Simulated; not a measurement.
### Honeycomb CdO monolayer in a perpendicular field

The cell holds 2 atoms: 1 O and 1 Cd. Cell: a = 3.658 Å, b = 3.658 Å, c = 18.000 Å, α = 90.0°, β = 90.0°, γ = 120.0°. Vacuum lies along c.

```
O Cd
1.0
     3.65793    0.00000    0.00000
    -1.82896    3.16786    0.00000
     0.00000    0.00000   18.00000
O Cd
1 1
Direct
  0.66667 0.33333 0.50000
  0.33333 0.66667 0.50000
```

```
method                                     : plane-wave DFT, PBE-D3(BJ), built-in PAW (and 1 further level or step)
program                                    : unnamed code
settings of one run                        : cutoff 420 eV, 18×18×1 k-mesh, smearing width 0.02585 eV, 1 layers, stack honeycomb CdO monolayer, PAW set soft 2
cost                                       : 4 runs, 2.1 min in all on 2 threads of Intel Xeon at 2.50GHz (Skylake/Cascade Lake), shared host (the runs of this entry)
notes                                      : The program’s warnings: xc potential rough in thin density. Semilocal functionals give gaps that are too small, and excitons are not included. Spin-orbit coupling is left out, which matters for the bands of elements this heavy.
gap without field                          : 0.805 eV
ionisation energy, upper face              : 5.02 eV
electron affinity, upper face              : 4.22 eV
equivalent conductor thickness, atoms held : 2.38 Å
```

The induced dipole equals that of a perfect conductor 2.38 Å thick, for a flat layer of atoms; an out-of-plane ε follows only once a thickness t is chosen, by 1 − 1/ε = 2.38 Å / t. The gap stays within 0.01 eV of 0.81 eV over the fields run, up to 0.1 V/Å in size.

[Logs are printed without paths, hosts, clocks, repeated set-up lines and the standing remarks that a program may print on its own settings, such as how far it seeks lower states.]

[Hosts, paths, dates, database ids (printed as entryN), source tags and the programs' standing remarks are cut or masked in the printed files.]

[Maps of the electrostatic potential energy from the program leave out the sawtooth potential of an applied field or a dipole correction, so their vacuum need not be flat; planar profiles and work functions include it.]
